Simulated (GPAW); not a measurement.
# 1T-SiSe2 monolayer: simulated STM images, part 2 of 2

What would a tunnelling microscope show on 1T-SiSe2 monolayer?

GPAW 26.7.0; GPAW, PAW setups; layer in a repeated cell with vacuum, relaxation of atoms and in-plane cell (the session's first sound run).

So far. Step 2 (Relaxing the atoms): The relaxation lowered the energy of the cell by 3.82 eV (energies extrapolated to zero smearing; the optimiser's log prints free energies). The largest force left on a free atom is 8.6e-4 eV/Å.

**3. The slab's potential**

With the geometry fixed, the planar mean of the potential gives the vacuum level on each side.

This step: GPAW, PAW setups; slab in vacuum (GPAW 26.7.0).

The cell differs from the one that the last finished run ended in (c 17.808 → 18.877 Å).

Input file run.py:

```python
import json
import numpy as np
from ase import Atoms
from ase.dft.stm import STM
from gpaw import GPAW, PW

slab = Atoms(
    ['Se', 'Si', 'Se'],
    positions=[
        [1.75537, 1.01346, 8.00000],
        [0.00000, -0.00000, 9.43834],
        [0.00000, 2.02693, 10.87669]],
    cell=[[3.51074, 0.0, 0.0], [-1.75537, 3.04039, 0.0], [0.0, 0.0, 18.8767]],
    pbc=[True, True, False])

slab.calc = GPAW(mode=PW(400), xc='PBE', kpts={'size': (9, 9, 1), 'gamma': True},
                 occupations={'name': 'fermi-dirac', 'width': 0.05}, nbands='200%',
                 convergence={'density': 1e-05}, maxiter=200,
                 poissonsolver={'dipolelayer': 'xy'},
                 symmetry={'tolerance': 1e-3}, txt='slab.txt')
result = {}
energy = slab.get_potential_energy()
fermi = slab.calc.get_fermi_level()
v = slab.calc.get_electrostatic_potential().mean((0, 1)) - fermi
n = slab.calc.get_pseudo_density().mean((0, 1))
L = slab.cell[2, 2]
z = np.arange(len(v)) * L / len(v)
low, high = slab.positions[:, 2].min(), slab.positions[:, 2].max()
below, above = np.interp([low - 5.8, high + 5.8], z, v)
slopes = [np.interp(x, z, np.gradient(v, z)) for x in (low - 5.8, high + 5.8)]
eps = np.array([[slab.calc.get_eigenvalues(k, s) for k in range(len(slab.calc.get_ibz_k_points()))]
                for s in range(slab.calc.get_number_of_spins())]) - fermi
top, bottom = eps[eps < 0].max(), eps[eps > 0].min()
dipole = slab.get_dipole_moment()[2]
print(f'energy {energy:.4f} eV, Fermi level {fermi:.4f} eV, dipole {dipole:.5f} e A')
print(f'potential 5.8 A off the faces, from the Fermi level: lower {below:.4f} eV, upper {above:.4f} eV')
print(f'slope of the potential there: lower {slopes[0]:.5f}, upper {slopes[1]:.5f} eV/A')
print(f'nearest levels on the mesh: {top:.4f} and {bottom:.4f} eV')
print('magnetic moment', round(slab.get_magnetic_moment(), 3))
result.update(energy=energy, fermi=fermi, dipole=dipole, below=below, above=above, slopes=slopes, edges=[top, bottom],
              z=z.tolist(), v=v.tolist(), n=n.tolist(), positions=slab.positions.tolist(),
              forces=slab.get_forces(apply_constraint=False).tolist(), moments=slab.get_magnetic_moments().tolist())

# Images need the states of the whole zone, up to time reversal
slab.calc = slab.calc.fixed_density(symmetry={'point_group': False}, txt='states.txt', nbands='290%',
                                    convergence={'bands': 'CBM+1.8'})
stm = STM(slab)
result['stm'] = []
for bias in [-2.0, -1.0, 1.5]:
    height = high + 3.5
    current = stm.get_averaged_current(bias, height)
    x, y, h = stm.scan(bias, current)
    i, f = divmod(height / L * stm.ldos.shape[2], 1)
    I = abs((1 - f) * stm.ldos[:, :, int(i)] + f * stm.ldos[:, :, int(i) + 1])
    print(f'bias {bias} V: mean current at 3.5 A {current:.4e}, corrugation {np.ptp(h):.4f} A')
    result['stm'].append(dict(bias=bias, current=current, h=(h - high).tolist(), I=I.tolist()))
json.dump(result, open('result.json', 'w'))
```

The run is started by

```bash
OMP_NUM_THREADS=1 OPENBLAS_NUM_THREADS=1 python run.py
```

Elapsed: 50 s, on 1 thread of Arm Neoverse V2, shared host; peak memory 0.29 GiB.

Numbers from this step:

| Item | Value |
| --- | --- |
| dipole along the normal | 9.52e-6 e·Å |
| levels nearest the Fermi level on the mesh | -0.2866, 0.2797 eV from the Fermi level |
| upper work function | 5.388 eV |
| lower work function | 5.386 eV |
| corrugation -2 | 0.2995 Å |
| corrugation -1 | 0.2937 Å |
| corrugation 1.5 | 0.4465 Å |
| upper ionisation energy | 5.675 eV |

Table of electrostatic potential energy of an electron (without an applied field's), less the Fermi level, planar mean by z:

```
z (Å)  electrostatic potential energy of an electron (without an applied field's), less the Fermi level, planar mean (eV)
    0                                                                                                                5.39
    1                                                                                                                5.39
    2                                                                                                                5.39
    3                                                                                                                5.39
    4                                                                                                                5.39
    5                                                                                                                5.38
    6                                                                                                                5.26
    7                                                                                                                2.86
    8                                                                                                               -17.6
    9                                                                                                               -7.05
   10                                                                                                               -5.84
   11                                                                                                               -16.2
   12                                                                                                                3.63
   13                                                                                                                5.30
   14                                                                                                                5.38
   15                                                                                                                5.39
   16                                                                                                                5.39
   17                                                                                                                5.39
   18                                                                                                                5.39
```

The pseudo valence density, planar mean by z:

```
z (Å)  pseudo valence density, planar mean (e/Å³)
 0.00                                           0
 0.63                                           0
 1.26                                           0
 1.89                                           0
 2.52                                      5.4e-7
 3.15                                      7.9e-7
 3.78                                      9.8e-6
 4.40                                      5.5e-5
 5.24                                      6.6e-4
 5.87                                     0.00427
 6.50                                      0.0281
 7.13                                       0.163
 7.76                                       0.300
 8.39                                       0.424
 9.02                                       0.291
 9.65                                       0.233
10.28                                       0.410
10.91                                       0.195
11.54                                       0.257
12.16                                      0.0521
12.79                                     0.00799
13.42                                     0.00123
14.26                                      1.1e-4
14.89                                      1.5e-5
15.52                                      3.4e-6
16.15                                           0
16.78                                           0
17.41                                           0
18.04                                           0
18.67                                      4.3e-7
```

Tip height over the top atom over a1 and a2. Sample bias -2 V, constant current at the mean current 3.5 Å over the top atom.

Values in Å, 12 rows by 16 columns, each cell a mean:
```
3.39 3.41 3.45 3.49 3.52 3.54 3.56 3.56 3.56 3.55 3.54 3.51 3.47 3.44 3.40 3.39
3.42 3.46 3.50 3.53 3.56 3.58 3.59 3.60 3.59 3.57 3.55 3.52 3.48 3.44 3.41 3.40
3.46 3.51 3.55 3.58 3.60 3.62 3.63 3.63 3.60 3.58 3.55 3.51 3.46 3.43 3.41 3.42
3.49 3.54 3.57 3.60 3.63 3.64 3.64 3.63 3.60 3.57 3.53 3.49 3.44 3.42 3.42 3.45
3.52 3.56 3.59 3.61 3.63 3.64 3.62 3.60 3.57 3.53 3.49 3.44 3.41 3.40 3.42 3.47
3.53 3.56 3.59 3.60 3.61 3.61 3.59 3.57 3.53 3.49 3.44 3.40 3.38 3.39 3.43 3.48
3.52 3.55 3.57 3.58 3.57 3.56 3.54 3.51 3.46 3.42 3.38 3.36 3.36 3.39 3.43 3.48
3.50 3.53 3.54 3.54 3.53 3.52 3.49 3.45 3.41 3.37 3.36 3.35 3.36 3.39 3.43 3.47
3.47 3.48 3.48 3.48 3.47 3.45 3.43 3.40 3.37 3.36 3.36 3.36 3.37 3.39 3.42 3.45
3.43 3.44 3.44 3.43 3.42 3.42 3.41 3.40 3.39 3.39 3.39 3.39 3.39 3.40 3.41 3.42
3.39 3.39 3.40 3.41 3.42 3.43 3.44 3.45 3.45 3.45 3.45 3.44 3.43 3.42 3.41 3.40
3.38 3.39 3.40 3.43 3.45 3.48 3.49 3.51 3.51 3.51 3.50 3.48 3.46 3.43 3.40 3.39
```
Columns: a1 from 0 to 0.944; rows upwards: a2 from 0 to 0.944.

Local density of states summed over the bias window over a1 and a2. Sample bias -2 V, constant height 3.5 Å over the top atom.

Ten even steps from '0' (2.09 × 1e-5 arbitrary) to '9' (4.90 × 1e-5 arbitrary):
```
011233455554332110
112345666665432110
123456788765432111
234578898875432111
235689999865321111
346789998764321112
356899998653211112
456889886542110112
456788765421100112
456676654211000112
345555432110000112
334443321100000112
233332211000000112
222221110000000111
111111111111111111
111111111111111111
000111222222221110
001122334443322110
```
Columns: a1 from 0 to 0.944; rows upwards: a2 from 0 to 0.944.

Tip height over the top atom over a1 and a2. Sample bias -1 V, constant current at the mean current 3.5 Å over the top atom.

Values in Å, 12 rows by 16 columns, each cell a mean:
```
3.43 3.45 3.47 3.50 3.52 3.54 3.55 3.56 3.56 3.55 3.53 3.51 3.49 3.46 3.44 3.43
3.45 3.48 3.51 3.54 3.56 3.57 3.58 3.59 3.58 3.57 3.55 3.52 3.49 3.46 3.44 3.43
3.48 3.51 3.55 3.57 3.59 3.61 3.62 3.61 3.59 3.57 3.55 3.51 3.48 3.45 3.44 3.44
3.50 3.54 3.57 3.59 3.61 3.63 3.62 3.61 3.59 3.56 3.53 3.49 3.45 3.43 3.43 3.46
3.52 3.55 3.58 3.60 3.62 3.62 3.61 3.59 3.56 3.53 3.49 3.44 3.41 3.41 3.43 3.47
3.52 3.56 3.58 3.59 3.60 3.60 3.58 3.56 3.53 3.48 3.43 3.40 3.38 3.39 3.43 3.47
3.52 3.55 3.56 3.57 3.57 3.56 3.54 3.51 3.46 3.41 3.37 3.35 3.36 3.38 3.42 3.47
3.50 3.53 3.54 3.54 3.53 3.52 3.49 3.45 3.40 3.37 3.35 3.34 3.35 3.38 3.42 3.47
3.48 3.49 3.50 3.49 3.48 3.46 3.43 3.40 3.37 3.36 3.35 3.36 3.37 3.40 3.43 3.46
3.46 3.46 3.46 3.46 3.44 3.43 3.41 3.40 3.39 3.38 3.38 3.39 3.40 3.41 3.43 3.44
3.43 3.43 3.43 3.44 3.44 3.44 3.44 3.45 3.45 3.45 3.45 3.44 3.44 3.44 3.44 3.43
3.42 3.43 3.44 3.45 3.47 3.48 3.49 3.50 3.51 3.50 3.50 3.48 3.47 3.45 3.44 3.43
```
Columns: a1 from 0 to 0.944; rows upwards: a2 from 0 to 0.944.

Local density of states summed over the bias window over a1 and a2. Sample bias -1 V, constant height 3.5 Å over the top atom.

Values in units of 1e-6 arbitrary, 12 rows by 16 columns, each cell a mean:
```
5.5 5.7 6.1 6.5 6.9 7.4 7.7 7.8 7.8 7.6 7.2 6.8 6.3 5.9 5.6 5.5
5.7 6.1 6.7 7.3 7.9 8.4 8.6 8.7 8.5 8.1 7.6 7.0 6.4 5.9 5.6 5.6
6.1 6.8 7.5 8.3 8.9 9.4 9.5 9.4 8.9 8.3 7.5 6.8 6.2 5.7 5.6 5.7
6.5 7.3 8.1 8.9 9.4 9.7 9.7 9.4 8.7 7.9 7.1 6.4 5.8 5.5 5.5 5.8
6.8 7.7 8.5 9.1 9.5 9.6 9.3 8.8 7.9 7.1 6.3 5.7 5.3 5.3 5.5 6.0
7.0 7.8 8.4 8.9 9.1 9.0 8.6 7.9 7.0 6.2 5.6 5.1 5.0 5.1 5.5 6.1
6.9 7.5 8.0 8.2 8.2 7.9 7.3 6.7 5.9 5.3 4.8 4.6 4.7 5.0 5.4 6.1
6.6 7.1 7.3 7.4 7.2 6.9 6.4 5.8 5.2 4.8 4.5 4.5 4.6 5.0 5.5 6.0
6.2 6.4 6.5 6.4 6.2 5.9 5.5 5.2 4.8 4.6 4.6 4.6 4.8 5.1 5.5 5.8
5.9 5.9 5.9 5.8 5.7 5.5 5.3 5.2 5.0 5.0 5.0 5.0 5.2 5.3 5.5 5.7
5.5 5.5 5.6 5.6 5.6 5.7 5.7 5.7 5.8 5.8 5.7 5.7 5.7 5.6 5.6 5.6
5.4 5.5 5.6 5.8 6.0 6.2 6.4 6.6 6.6 6.6 6.5 6.3 6.0 5.8 5.6 5.5
```
Columns: a1 from 0 to 0.944; rows upwards: a2 from 0 to 0.944.

Tip height over the top atom over a1 and a2. Sample bias 1.5 V, constant current at the mean current 3.5 Å over the top atom.

Ten even steps from '_' (3.25 Å) to '@' (3.69 Å):
```
--------======++++++++======--------
------------------------------------
==------::::::::::::::::------======
====--::::..........::::--======++==
++==--::..________..::--==++++++++++
++==--::..______..::--==++**********
**++--::..____..::--++****########**
**++--::..__..::--++**####%%%%%%####
**++--::....::--++**##%%%%@@@@%%%%##
**++--::::::--++**##%%@@@@@@@@@@%%##
**==--::::--==**##%%@@@@@@@@@@@@%%##
++==------==++**##%%@@@@@@@@@@%%##**
++==----==++**##%%@@@@@@@@@@@@%%##**
==------==++**##%%@@@@@@@@@@%%##**++
==----====++**##%%%%@@@@%%%%##**++==
------==++++**####%%%%%%####**++++==
------====++****########****++====--
::----====++++**********++++====----
```
Columns: a1 from 0 to 0.944; rows upwards: a2 from 0 to 0.944.

Local density of states summed over the bias window over a1 and a2. Sample bias 1.5 V, constant height 3.5 Å over the top atom.

Ten even steps from '0' (1.73 × 1e-6 arbitrary) to '9' (6.28 × 1e-6 arbitrary):
```
222223333333322222
222222222222222222
222221111112222222
322211000112223333
332110000112334444
432100000123445554
432100001234566665
432100012345677765
432111123467888876
432111234678999876
432222345789999875
432223456899999865
322223467899998764
322234567899987654
222234567888876543
222234566777665432
222234455665544322
222233444444433222
```
Columns: a1 from 0 to 0.944; rows upwards: a2 from 0 to 0.944.

The layer is gapped, so the Fermi level lies somewhere inside the gap, set by smearing and numerics, and these work functions are no property of the material; the band edges below the vacuum level are. The potential is flat to 2.2e-5 eV/Å where it is read, so the vacuum is wide enough.

**4. A changed run**

One more run, with changed settings.

Changes to run.py since step 3:

```diff
@@ -3,3 +3,2 @@
 from ase import Atoms
-from ase.dft.stm import STM
 from gpaw import GPAW, PW
@@ -16,4 +15,4 @@
 slab.calc = GPAW(mode=PW(400), xc='PBE', kpts={'size': (9, 9, 1), 'gamma': True},
-                 occupations={'name': 'fermi-dirac', 'width': 0.05}, nbands='200%',
-                 convergence={'density': 1e-05}, maxiter=200,
+                 occupations={'name': 'fermi-dirac', 'width': 1.0}, nbands='200%',
+                 convergence={'density': 1e-05}, maxiter=75,
                  poissonsolver={'dipolelayer': 'xy'},
@@ -42,16 +41,2 @@
               forces=slab.get_forces(apply_constraint=False).tolist(), moments=slab.get_magnetic_moments().tolist())
-
-# Images need the states of the whole zone, up to time reversal
-slab.calc = slab.calc.fixed_density(symmetry={'point_group': False}, txt='states.txt', nbands='290%',
-                                    convergence={'bands': 'CBM+1.8'})
-stm = STM(slab)
-result['stm'] = []
-for bias in [-2.0, -1.0, 1.5]:
-    height = high + 3.5
-    current = stm.get_averaged_current(bias, height)
-    x, y, h = stm.scan(bias, current)
-    i, f = divmod(height / L * stm.ldos.shape[2], 1)
-    I = abs((1 - f) * stm.ldos[:, :, int(i)] + f * stm.ldos[:, :, int(i) + 1])
-    print(f'bias {bias} V: mean current at 3.5 A {current:.4e}, corrugation {np.ptp(h):.4f} A')
-    result['stm'].append(dict(bias=bias, current=current, h=(h - high).tolist(), I=I.tolist()))
 json.dump(result, open('result.json', 'w'))
```

The job ended after 18 s (1 thread; peak memory 0.18 GiB).

The run finished. A setting was moved off its sound value on purpose, so it serves as a test and not as the result.

The fault put into the input: a smearing of electronvolts (width = 1.0).

**5. Results**

* work function, both faces (Fermi level placed in the gap by the smearing): 5.39 eV
* ionisation energy from the upper face (highest filled level on the mesh): 5.68 eV
* electron affinity from the upper face (lowest empty Kohn-Sham level on the mesh): 5.11 eV
* dipole along the normal: 9.5e-6 e Å, near the numerical noise
* corrugation at -2 V: 0.299 Å
* corrugation at -1 V: 0.294 Å
* corrugation at 1.5 V: 0.446 Å

The corrugation at constant current is largest at 1.5 V, where the tip height varies by 0.45 Å over the cell. Negative sample bias images filled states, positive bias empty ones. The levels nearest the Fermi level on the mesh lie 0.566 eV apart, so the slab is gapped there: the smearing puts the Fermi level inside the gap, and from either face the ionisation energy is the work function plus 0.29 eV. Both are Kohn-Sham levels on the mesh, and semilocal gaps are too small, so the affinity tends to come out too large and the ionisation energy too small. The images are of Tersoff-Hamann type: an s-wave tip, no tip-sample forces, heights closer than in a microscope. Biases count from a Fermi level whose place in the gap is arbitrary, so only their reach past the band edges has a meaning. The layer's cell and atoms come from the relaxation; spin-orbit coupling and temperature are left out.

[Logs are printed without paths, hosts, clocks, repeated set-up lines and the standing remarks that a program may print on its own settings, such as how far it seeks lower states.]

[Hosts, paths, dates, database ids (printed as entryN), source tags and the programs' standing remarks are cut or masked in the printed files.]
